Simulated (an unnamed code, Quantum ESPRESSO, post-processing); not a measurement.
Entries from a set of simulations; values are calculated unless marked as measured.

## vacuum gap of 3.5 Å between two Li(100) faces: ballistic transmission

The cell holds 16 atoms: 16 Li. Its edges and angles: a = 3.440 Å, b = 3.440 Å, c = 29.300 Å, α = 90.0°, β = 90.0°, γ = 90.0°. It derives from Li. Regions: left lead, 8 atoms (8 Li); right lead, 8 atoms (8 Li). The structure is stacked along c, and the current runs across the ab planes.

| Quantity | Value |
| --- | --- |
| method | plane-wave DFT, LDA, GBRV ultrasoft pseudopotentials (and 3 further levels or steps) |
| program | Quantum ESPRESSO 7.5, the unnamed code and post-processing |
| settings of one run | cutoff 40 Ry, smearing, Marzari-Vanderbilt smearing, smearing width 0.01 Ry, SCF threshold 1.00e-7 Ry, gbrv-lda-1.5 potentials, 7×7×1 k-mesh, mpi ranks 2, pools 2, omp threads 1 |
| notes | The mean rests on 21 distinct points, the heaviest weighing 0.08, and the mesh was not tested, so even the second digit is unsure. The geometry is as built, not relaxed, and the leads are short. Semilocal functionals lack the image potential in a vacuum gap. |
| conductance from T at the Fermi level, a cell (G₀ = 2e²/h) | 0.639 G₀ |
| conductance per area | 418 S/μm² |
| lead channels per spin | 1.29 |
| the same conductance by the unnamed code | 0.630 G₀ |

The junction conducts 0.639 G₀ a cell at the Fermi level (LDA, GBRV ultrasoft). At the Fermi level the junction passes 50 % of what the leads offer.

Wall times in the study that this comes from, which may hold more runs than are used here (LDA, Li, 16 atoms), on shared hosts:

| program | run | k-mesh | cutoff | hardware | wall time |
| --- | --- | --- | --- | --- | --- |
| unnamed code | SCF and transmission | 7×7×1 | 420 eV | 2 threads of Arm Neoverse V2 | 29 s |

Each time is that of one step. Some steps read the files of earlier runs, which need not all be listed here.

[Hosts, paths, dates, database ids (printed as entryN), source tags and the programs' standing remarks are cut or masked in the printed files.]

[Maps of the electrostatic potential energy from the unnamed code leave out the sawtooth potential of an applied field or a dipole correction, so their vacuum need not be flat; planar profiles and work functions include it.]
